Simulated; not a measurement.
# Calculated records

## Graphene monolayer in a perpendicular field

The cell holds 2 atoms: 2 C. Its edges and angles: a = 2.466 Å, b = 2.466 Å, c = 18.000 Å, α = 90.0°, β = 90.0°, γ = 120.0°. Vacuum lies along c.

```xyz
2
Lattice="2.4657 0.0000 0.0000 -1.2329 2.1354 0.0000 0.0000 0.0000 18.0000" Properties=species:S:1:pos:R:3
C     1.2329    0.7118    9.0000
C     0.0000    1.4236    9.0000
```

```
method                                     : plane-wave DFT, PBE-D3(BJ), built-in PAW (and 1 further level or step)
program                                    : unnamed code
settings of one run                        : cutoff 420 eV, 24×24×1 k-mesh, smearing width 0.02585 eV, 1 layers, stack graphene monolayer
cost                                       : 4 runs, 18 s in all on 2 threads of Arm Neoverse V2, shared host (the runs of this entry)
notes                                      : The program’s warnings: xc potential rough in thin density.
gap without field                          : none
work function, upper face                  : 4.24 eV
equivalent conductor thickness, atoms held : 2.08 Å
```

The induced dipole equals that of a perfect conductor 2.08 Å thick, for a flat layer of atoms. There is no gap over 0.03 eV, with or without the field.

## Honeycomb GaP monolayer in a perpendicular field

The cell holds 2 atoms: 1 P and 1 Ga. Cell: a = 3.881 Å, b = 3.881 Å, c = 18.398 Å, α = 90.0°, β = 90.0°, γ = 120.0°. Vacuum lies along c.

```
P Ga
1.0
     3.88079    0.00000    0.00000
    -1.94040    3.36087    0.00000
     0.00000    0.00000   18.39776
P Ga
1 1
Cartesian
  1.9404 1.1203 9.0000
  0.0000 2.2406 9.3978
```

```
method                                     : plane-wave DFT, PBE-D3(BJ), built-in PAW (and 1 further level or step)
program                                    : unnamed code
settings of one run                        : cutoff 420 eV, 12×12×1 k-mesh, smearing width 0.02585 eV, 1 layers, stack honeycomb GaP monolayer
cost                                       : 4 runs, 42 s in all on 2 threads of Arm Neoverse V2, shared host (the runs of this entry)
notes                                      : The program’s warnings: xc potential rough in thin density. Semilocal functionals give gaps that are too small, and excitons are not included. Spin-orbit coupling is left out.
gap without field                          : 1.76 eV
ionisation energy, upper face              : 4.93 eV
electron affinity, upper face              : 3.17 eV
step between the vacuum levels             : -0.809 eV
equivalent conductor thickness, atoms held : 3.05 Å
```

The induced dipole equals that of a perfect conductor 3.05 Å thick, while the outer atoms lie 0.40 Å apart; an out-of-plane ε follows only once a thickness t is chosen, by 1 − 1/ε = 3.05 Å / t. The two faces differ: the vacuum level above lies 0.81 eV lower than the one below.

[Logs are printed without paths, hosts, clocks, repeated set-up lines and the standing remarks that a program may print on its own settings, such as how far it seeks lower states.]

[Hosts, paths, dates, database ids (printed as entryN), source tags and the programs' standing remarks are cut or masked in the printed files.]

[Maps of the electrostatic potential energy from the program leave out the sawtooth potential of an applied field or a dipole correction, so their vacuum need not be flat; planar profiles and work functions include it.]
